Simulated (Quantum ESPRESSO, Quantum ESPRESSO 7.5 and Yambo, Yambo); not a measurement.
## AlN (honeycomb monolayer): G0W0 with Yambo, start to end

Aim: the G0W0 gap of AlN (honeycomb monolayer) on PBE, step by step.

Method: PBE and many-body steps on it, plane waves, in Quantum ESPRESSO 7.5 and Yambo 5.3.0.

## (1) The starting structure

The cell holds 2 atoms: 1 Al and 1 N. Its edges and angles: a = 3.127 Å, b = 3.127 Å, c = 14.000 Å, α = 90.0°, β = 90.0°, γ = 120.0°. Vacuum lies along c.

The structure was relaxed with PBE. The runs that relaxed it are not among those shown.

## (2) Ground state

This step: Quantum ESPRESSO 7.5; DFT, PBE, plane waves, norm-conserving pseudopotentials.

The ground-state density comes first.

File pw.in:

```
&control
  calculation = 'scf'
  prefix = 'x'
  outdir = 'o'
  pseudo_dir = 'pseudo'
/
&system
  ibrav = 0
  nat = 2
  ntyp = 2
  ecutwfc = 72.0
  nbnd = 9
  force_symmorphic = .true.
/
&electrons
  conv_thr = 1e-10
  electron_maxstep = 80
  mixing_beta = 0.5
/
ATOMIC_SPECIES
  Al 26.982 Al.upf
  N 14.007 N.upf
CELL_PARAMETERS angstrom
  3.1273653039 0.0000000000 0.0000000000
  -1.5636826520 2.7083778001 0.0000000000
  0.0000000000 0.0000000000 14.0000000000
ATOMIC_POSITIONS crystal
  Al 0.3333333333 0.6666666667 0.5000000000
  N 0.6666666667 0.3333333333 0.5000000000
K_POINTS automatic
  12 12 1 0 0 0
```

Launch:

```
> OMP_NUM_THREADS=1 mpirun -n 8 pw.x -nk 8 -in pw.in > pw.out
```

Log:

```text
Program PWSCF v.7.5 starts

     This program is part of the open-source Quantum ESPRESSO suite
     for quantum simulation of materials; please cite
         "P. Giannozzi et al., J. Phys.:Condens. Matter 21 395502 (2009);
         "P. Giannozzi et al., J. Phys.:Condens. Matter 29 465901 (2017);
         "P. Giannozzi et al., J. Chem. Phys. 152 154105 (2020);
     in publications or presentations arising from this work. More details at
     Message from routine setup:
     using ibrav=0 with symmetry is DISCOURAGED, use correct ibrav instead

     G-vector sticks info

     bravais-lattice index     =            0
     lattice parameter (alat)  =       5.9099  a.u.
     unit-cell volume          =     800.2257 (a.u.)^3
     number of atoms/cell      =            2
     number of atomic types    =            2
     number of electrons       =         8.00
     number of Kohn-Sham states=            9
     kinetic-energy cutoff     =      72.0000  Ry
     charge density cutoff     =     288.0000  Ry
     scf convergence threshold =      1.0E-10
     mixing beta               =       0.5000
     number of iterations used =            8  plain     mixing
     Exchange-correlation= PBE
                           (   1   4   3   4   0   0   0)

     celldm(1)=   5.909864  celldm(2)=   0.000000  celldm(3)=   0.000000
     celldm(4)=   0.000000  celldm(5)=   0.000000  celldm(6)=   0.000000

     crystal axes: (cart. coord. in units of alat)
               a(1) = (   1.000000   0.000000   0.000000 )
               a(2) = (  -0.500000   0.866025   0.000000 )
               a(3) = (   0.000000   0.000000   4.476612 )

     reciprocal axes: (cart. coord. in units 2 pi/alat)
               b(1) = (  1.000000  0.577350 -0.000000 )
               b(2) = (  0.000000  1.154701  0.000000 )
               b(3) = (  0.000000 -0.000000  0.223383 )
     Pseudo is Norm-conserving + core correction, Zval =  3.0
     Generated using ONCVPSP code by D. R. Hamann
     Using radial grid of 1876 points,  6 beta functions with:
     Pseudo is Norm-conserving + core correction, Zval =  5.0
     Generated using ONCVPSP code by D. R. Hamann
     Using radial grid of 1058 points,  4 beta functions with:
     Al                3.00    26.98200     Al( 1.00)
     N                 5.00    14.00700     N ( 1.00)

     12 Sym. Ops. (no inversion) found

   Cartesian axes

     site n.     atom                  positions (alat units)
         1        Al     tau(   1) = (  -0.0000000   0.5773503   2.2383058  )
         2        N      tau(   2) = (   0.5000000   0.2886751   2.2383058  )

     number of k points=    19
                       cart. coord. in units 2pi/alat
        k(    1) = (   0.0000000   0.0000000   0.0000000), wk =   0.0138889
        k(    2) = (   0.0000000   0.0962250   0.0000000), wk =   0.0833333
        k(    3) = (   0.0000000   0.1924501   0.0000000), wk =   0.0833333
        k(    4) = (   0.0000000   0.2886751   0.0000000), wk =   0.0833333
        k(    5) = (   0.0000000   0.3849002   0.0000000), wk =   0.0833333
        k(    6) = (   0.0000000   0.4811252   0.0000000), wk =   0.0833333
        k(    7) = (   0.0000000  -0.5773503   0.0000000), wk =   0.0416667
        k(    8) = (   0.0833333   0.1443376   0.0000000), wk =   0.0833333
        k(    9) = (   0.0833333   0.2405626   0.0000000), wk =   0.1666667
        k(   10) = (   0.0833333   0.3367877   0.0000000), wk =   0.1666667
     [... 7 further rows ...]
        k(   18) = (   0.2500000   0.5292377   0.0000000), wk =   0.1666667
        k(   19) = (   0.3333333   0.5773503   0.0000000), wk =   0.0277778

     Dense  grid:    65915 G-vectors     FFT dimensions: (  32,  32, 144)

     Initial potential from superposition of free atoms

     starting charge       7.9975, renormalised to       8.0000
     Starting wfcs are    8 randomized atomic wfcs +    1 random wfcs

     per-process dynamical memory:    41.4 Mb

     Self-consistent Calculation

     iteration #  1     ecut=    72.00 Ry     beta= 0.50

     total energy              =     -25.20342789 Ry
     estimated scf accuracy    <       0.97482769 Ry

     iteration #  2     ecut=    72.00 Ry     beta= 0.50

     total energy              =     -25.47209298 Ry
     estimated scf accuracy    <       0.23333983 Ry

     iteration #  3     ecut=    72.00 Ry     beta= 0.50

     total energy              =     -25.50980219 Ry
     estimated scf accuracy    <       0.01020195 Ry

     iteration #  4     ecut=    72.00 Ry     beta= 0.50

     total energy              =     -25.51192292 Ry
     estimated scf accuracy    <       0.00661468 Ry

     iteration #  5     ecut=    72.00 Ry     beta= 0.50

     total energy              =     -25.51181436 Ry
     estimated scf accuracy    <       0.00064773 Ry

     iteration #  6     ecut=    72.00 Ry     beta= 0.50

     total energy              =     -25.51199072 Ry
     estimated scf accuracy    <       0.00017928 Ry

     iteration #  7     ecut=    72.00 Ry     beta= 0.50

     total energy              =     -25.51202021 Ry
     estimated scf accuracy    <       0.00000103 Ry

     iteration #  8     ecut=    72.00 Ry     beta= 0.50

     total energy              =     -25.51202152 Ry
     estimated scf accuracy    <       0.00000099 Ry

     iteration #  9     ecut=    72.00 Ry     beta= 0.50

     total energy              =     -25.51202146 Ry
     estimated scf accuracy    <       0.00000022 Ry

     iteration # 10     ecut=    72.00 Ry     beta= 0.50

     total energy              =     -25.51202153 Ry
     estimated scf accuracy    <       0.00000003 Ry

     iteration # 11     ecut=    72.00 Ry     beta= 0.50

     total energy              =     -25.51202153 Ry
     estimated scf accuracy    <          5.2E-09 Ry

     iteration # 12     ecut=    72.00 Ry     beta= 0.50

     total energy              =     -25.51202153 Ry
     estimated scf accuracy    <          1.7E-10 Ry

     iteration # 13     ecut=    72.00 Ry     beta= 0.50

     total energy              =     -25.51202153 Ry
     estimated scf accuracy    <          1.0E-10 Ry

     iteration # 14     ecut=    72.00 Ry     beta= 0.50

     End of self-consistent calculation

          k = 0.0000 0.0000 0.0000 (  8153 PWs)   bands (ev):

   -16.7951  -5.3909  -3.8423  -3.8423  -0.2263   1.8482   2.2438   3.9979
     4.2945

          k = 0.0000 0.0962 0.0000 (  8173 PWs)   bands (ev):

   -16.7209  -5.2957  -4.2255  -3.8986   0.0341   1.9525   2.4088   4.1933
     4.3559

          k = 0.0000 0.1925 0.0000 (  8202 PWs)   bands (ev):

   -16.5084  -5.1071  -5.0189  -4.0466   0.6303   2.2374   2.8744   4.5086
     4.7082

          k = 0.0000 0.2887 0.0000 (  8228 PWs)   bands (ev):

     [... further k-points ...]

     highest occupied, lowest unoccupied level (ev):    -3.1324   -0.2263

!    total energy              =     -25.51202153 Ry
     estimated scf accuracy    <          1.1E-13 Ry

     The total energy is the sum of the following terms:
     one-electron contribution =     -91.83503554 Ry
     hartree contribution      =      48.12730775 Ry
     xc contribution           =      -8.35592409 Ry
     ewald contribution        =      26.55163035 Ry

     convergence has been achieved in  14 iterations

     XML data file, charge density, pseudopotentials, collected wavefunctions

=------------------------------------------------------------------------------=
   JOB DONE.
=------------------------------------------------------------------------------=
```

The job ended after 6.5 s (8 MPI ranks of Intel Xeon 6975P-C (Granite Rapids), shared host; peak memory 0.66 GiB; 49 s of CPU time).

Numbers from this step:

```yaml
total_energy: -347.1087 eV
gap: 2.906 eV
k_of_the_valence_top: 0.3333, 0.3333, 0
k_of_the_conduction_bottom: 0, 0, 0
least_direct_gap: 3.616 eV
```

The gap is indirect, with the least direct gap 0.71 eV higher.

## (3) Empty states on the mesh, 9×9×1 mesh, 59 bands

The sums over transitions need many empty states on a uniform mesh; this step solves for them.

pw.in, as its differences from that of step 2:

```diff
@@ -1,3 +1,3 @@
 &control
-  calculation = 'scf'
+  calculation = 'nscf'
   prefix = 'x'
@@ -11,3 +11,3 @@
   ecutwfc = 72.0
-  nbnd = 9
+  nbnd = 59
   force_symmorphic = .true.
@@ -15,5 +15,6 @@
 &electrons
-  conv_thr = 1e-10
+  conv_thr = 1e-9
   electron_maxstep = 80
-  mixing_beta = 0.5
+  diago_full_acc = .true.
+  diago_thr_init = 5e-6
 /
@@ -30,2 +31,2 @@
 K_POINTS automatic
-  12 12 1 0 0 0
+  9 9 1 0 0 0
```

Launch:

```
> OMP_NUM_THREADS=1 mpirun -n 8 pw.x -nk 4 -in pw.in > pw.out
```

Log:

```text
[banner, memory and clock lines left out]
Program PWSCF v.7.5 starts

     Atomic positions and unit cell read from directory:
     o/x.save/

     Message from routine setup:
     using ibrav=0 with symmetry is DISCOURAGED, use correct ibrav instead

     bravais-lattice index     =            0
     lattice parameter (alat)  =       5.9099  a.u.
     unit-cell volume          =     800.2257 (a.u.)^3
     number of atoms/cell      =            2
     number of atomic types    =            2
     number of electrons       =         8.00
     number of Kohn-Sham states=           59
     kinetic-energy cutoff     =      72.0000  Ry
     charge density cutoff     =     288.0000  Ry
     Exchange-correlation= PBE
                           (   1   4   3   4   0   0   0)

     celldm(1)=   5.909864  celldm(2)=   0.000000  celldm(3)=   0.000000
     celldm(4)=   0.000000  celldm(5)=   0.000000  celldm(6)=   0.000000

     crystal axes: (cart. coord. in units of alat)
               a(1) = (   1.000000   0.000000   0.000000 )
               a(2) = (  -0.500000   0.866025   0.000000 )
               a(3) = (   0.000000   0.000000   4.476612 )

     reciprocal axes: (cart. coord. in units 2 pi/alat)
               b(1) = (  1.000000  0.577350 -0.000000 )
               b(2) = (  0.000000  1.154701  0.000000 )
               b(3) = (  0.000000 -0.000000  0.223383 )
     Pseudo is Norm-conserving + core correction, Zval =  3.0
     Generated using ONCVPSP code by D. R. Hamann
     Using radial grid of 1876 points,  6 beta functions with:
     Pseudo is Norm-conserving + core correction, Zval =  5.0
     Generated using ONCVPSP code by D. R. Hamann
     Using radial grid of 1058 points,  4 beta functions with:
     Al                3.00    26.98200     Al( 1.00)
     N                 5.00    14.00700     N ( 1.00)

     12 Sym. Ops. (no inversion) found

   Cartesian axes

     site n.     atom                  positions (alat units)
         1        Al     tau(   1) = (  -0.0000000   0.5773503   2.2383058  )
         2        N      tau(   2) = (   0.5000000   0.2886751   2.2383058  )

     number of k points=    12
                       cart. coord. in units 2pi/alat
        k(    1) = (   0.0000000   0.0000000   0.0000000), wk =   0.0246914
        k(    2) = (   0.0000000   0.1283001   0.0000000), wk =   0.1481481
        k(    3) = (   0.0000000   0.2566001   0.0000000), wk =   0.1481481
[...]
k(   11) = (   0.2222222   0.5132002   0.0000000), wk =   0.2962963
        k(   12) = (   0.3333333   0.5773503   0.0000000), wk =   0.0493827

     Dense  grid:    65915 G-vectors     FFT dimensions: (  32,  32, 144)

     The potential is recalculated from file :
     o/x.save/charge-density

     Starting wfcs are    8 randomized atomic wfcs +   51 random wfcs

     Band Structure Calculation

     End of band structure calculation

          k = 0.0000 0.0000 0.0000 (  8153 PWs)   bands (ev):

   -16.7951  -5.3909  -3.8423  -3.8423  -0.2263   1.8482   2.2438   3.9979
     4.2945   7.0144   7.3737   8.8420   8.8420  11.0821  11.7507  14.2870
    14.9123  14.9123  17.3949  18.2180  18.4879  18.4879  19.2407  20.4652
[...]
28.7619  29.3086  30.6693

          k = 0.0000 0.1283 0.0000 (  8196 PWs)   bands (ev):

[...]
29.2581  29.3329  29.4145

          k = 0.0000 0.2566 0.0000 (  8226 PWs)   bands (ev):

[...]
25.5373  25.7559  27.1032  27.3202  27.4592  27.4943  27.4992  27.6545
    28.4730  28.6548  28.6947  28.8358  29.2462  29.2783  29.7437  30.6141
    31.1383  31.7161  31.7652

          k = 0.0000 0.3849 0.0000 (  8248 PWs)   bands (ev):

     [... further k-points ...]

     highest occupied, lowest unoccupied level (ev):    -3.1324   -0.2263

     XML data file, pseudopotentials, collected wavefunctions
```

Wall time 4.3 s (8 MPI ranks); peak memory 0.58 GiB.

Numbers from this step:

```yaml
gap: 2.906 eV
k_of_the_valence_top: 0.3333, 0.3333, 0
k_of_the_conduction_bottom: 0, 0, 0
least_direct_gap: 3.616 eV
k_points_computed: 12
lowest_point_of_the_top_converged_band_above_the_valence_top: 32.55 eV
```

On this mesh the gap is 2.906 eV.

## (4) Conversion and set-up

This step: Yambo 5.3.0; conversion and set-up on PBE, plane waves, norm-conserving pseudopotentials.

The states are converted to the many-body program's format and the q mesh is built.

Launch:

```
> (cd o/x.save; p2y > p2y.log; mv SAVE ../..); yambo > setup.log
```

Log:

```text
 Yambo, version 5.3.0

 [02] CORE Variables Setup
 =========================

  [02.01] Unit cells
  ==================

  Cell kind             :  HCP
  Atoms in the cell     :  Al  N
  number of Al atoms    :  1
  number of N  atoms    :  1

  List of atomic masses
  Mass of Al    :  26.98200
  Mass of N     :  14.00700

  List of atomic coordinates    : [cc]
  Al1       : -0.35848E-09   3.4121       13.228      order 1
  N1       :   2.95493   1.70603  13.22808  order 2

  Alat factors          :   5.90986   5.11809  26.45617 [a.u.]
  Direct lattice volume :  800.2257 [a.u.]
  Direct lattice vectors:  A[ 1 ]  A[ 2 ]  A[ 3 ]
   A[ 1 ]:  1.000000  0.000000  0.000000  [iru]
   5.909864  0.000000  0.000000  [cc]
   A[ 2 ]: -0.500000  1.000000  0.000000  [iru]
  -2.954932  5.118092  0.000000  [cc]
   A[ 3 ]:  0.000000  0.000000  1.000000  [iru]
    0.00000   0.00000  26.45617  [cc]

  Recip. lattice volume :  0.309975 [a.u.]
  Recip. lattice vectors:  B[ 1 ]  B[ 2 ]  B[ 3 ]
   B[ 1 ]:  1.000000  0.500000  0.000000  [iku]
   1.063169  0.613821 -0.000000  [cc]
   B[ 2 ]:  0.000000  1.000000  0.000000  [iku]
   0.000000  1.227642  0.000000  [cc]
   B[ 3 ]:  0.000000  0.000000  1.000000  [iku]
   0.000000 -0.000000  0.237494  [cc]

  [02.02] Symmetries
  ==================

  Inversion symmetry    : yes
  Spatial inversion     : no
  Inversion index       :  13
  K-space Time-reversal : yes
  Magnetic symmetries   : no
  Time-reversal derived K-space symmetries:  13  24
  Group table correct   : yes
  Symmetries units      :  [cc]

   [S  1]:   1.0000       0.0000       0.0000      0.14952E-17   1.0000       0.0000       0.0000       0.0000       1.0000
   [S  2]:  -1.0000       0.0000       0.0000     -0.36923E-10   1.0000       0.0000       0.0000       0.0000      -1.0000
   [S  3]: -0.500000  0.866025  0.000000 -0.866025 -0.500000  0.000000  0.000000  0.000000  1.000000
[...]
[S  9]: -0.500000 -0.866025  0.000000  0.866025 -0.500000  0.000000  0.000000  0.000000 -1.000000
   [S 10]: -0.500000  0.866025  0.000000 -0.866025 -0.500000  0.000000  0.000000  0.000000 -1.000000
     [... 12 further rows ...]
   [S*23]: -0.500000 -0.866025 -0.000000 -0.866025  0.500000 -0.000000 -0.000000 -0.000000 -1.000000
   [S*24]: -0.500000  0.866025 -0.000000  0.866025  0.500000 -0.000000 -0.000000 -0.000000 -1.000000

  [02.03] Reciprocal space
  ========================

  nG shells         :   3204
  nG charge         :   65915
  nG WFs            :  10383
  nC WFs            :   8298
  G-vecs. in first 80 shells:  [ Number ]
     1    3    5    7    9   11   17   29   41
    53   55   67   69   81   93   95  107  113
   115  127  139  151  163  175  177  189  195
[...]
777   789   801   825   837   849   861   873
  ...
  Shell energy in first 80 shells:  [ mHa ]
[...]
WF components:   8153
  K [ 2]         [rlu]:  0.000000  0.111111  0.000000
         WF components:   8196
  K [ 3]         [rlu]:  0.000000  0.222222  0.000000
         WF components:   8226
[...]
K [ 8]         [rlu]:  0.111111  0.333333  0.000000
[...]
K [ 9]         [rlu]:  0.111111  0.444444  0.000000
[...]
K [10]         [rlu]:  0.222222  0.222222  0.000000
[...]
K [11]         [rlu]:  0.222222  0.333333  0.000000
         WF components:   8269
  K [12]         [rlu]:  0.333333  0.333333  0.000000
         WF components:   8298

  [02.05] Energies & Occupations
  ==============================

  [X] === General ===
  [X] Electronic Temperature                        :  0.000000  0.000000 [eV K]
  [X] Bosonic    Temperature                        :  0.000000  0.000000 [eV K]
  [X] Finite Temperature mode                       : no
  [X] El. density                                   :  0.67464E+23 [cm-3]
  [X] Fermi Level                                   : -3.132366 [eV]

  [X] === Gaps and Widths ===
  [X] Conduction Band Min                           :  2.906088 [eV]
  [X] Valence Band Max                              :  0.000000 [eV]
  [X] Filled Bands                                  :   4
  [X] Empty Bands                                   :    5   59
  [X] Direct Gap                                    :  3.616051 [eV]
  [X] Direct Gap localized at k                     :  1
  [X] Indirect Gap                                  :  2.906088 [eV]
  [X] Indirect Gap between kpts                     :  12   1
  [X] Last valence band width                       :  1.189188 [eV]
  [X] 1st conduction band width                     :  3.103936 [eV]

  E @ K [ 1]:  [eV]
  -13.66270  -2.25850  -0.70996  -0.70996   2.90609   4.98060   5.37618   7.13026
  occ @ K [ 1]
[...]
E @ K [ 2]:  [eV]
[...]
occ @ K [ 2]
[...]
E @ K [ 3]:  [eV]
[...]
occ @ K [ 3]
[...]
E @ K [ 8]:  [eV]
[...]
occ @ K [ 8]
[...]
E @ K [ 9]:  [eV]
[...]
occ @ K [ 9]
[...]
E @ K [10]:  [eV]
[...]
occ @ K [10]
[...]
E @ K [11]:  [eV]
[...]
occ @ K [11]
[...]
E @ K [12]:  [eV]
  -12.09056  -3.83032  -3.60656   0.00000   6.01002   8.07561   8.31339   9.15238
  occ @ K [12]
   2.000000  2.000000  2.000000  2.000000  0.000000  0.000000  0.000000  0.000000

 [03] Transferred momenta grid and indexing
 ==========================================

 IBZ Q-points                                      :  12
 BZ  Q-points                                      :   81

 K/Q-points units:
 rlu = crystal or reduced units; cc = cartesian coordinates; iku = interal k-units

 Q [ 1]         [rlu]:  0.000000  0.000000  0.000000
 Q [ 2]         [rlu]:  0.19183E-18  0.11111       0.0000
 Q [ 3]         [rlu]:  0.38366E-18  0.22222       0.0000
[...]
Q [ 8]         [rlu]:  0.111111  0.333333  0.000000
 Q [ 9]         [rlu]:  0.111111  0.444444  0.000000
 Q [10]         [rlu]:  0.222222  0.222222  0.000000
 Q [11]         [rlu]:  0.222222  0.333333  0.000000
 Q [12]         [rlu]:  0.333333  0.333333  0.000000

  [03.01] X indexes
  =================

   [03.01.01] Sigma indexes
   ========================

 [06] Game Over & Game summary
```

(Part 1 of 2 ends here.)

[Paths, hosts, dates, memory and timing lines, banners, echoed tables and standing remarks are left out of the program output.]

[Logs are printed without paths, hosts, clocks, repeated set-up lines and the standing remarks that a program may print on its own settings, such as how far it seeks lower states.]

[Runs of the session that timed out or met a known fault of the program may be left out.]

[Hosts, paths, dates, database ids (printed as entryN), source tags and the programs' standing remarks are cut or masked in the printed files.]
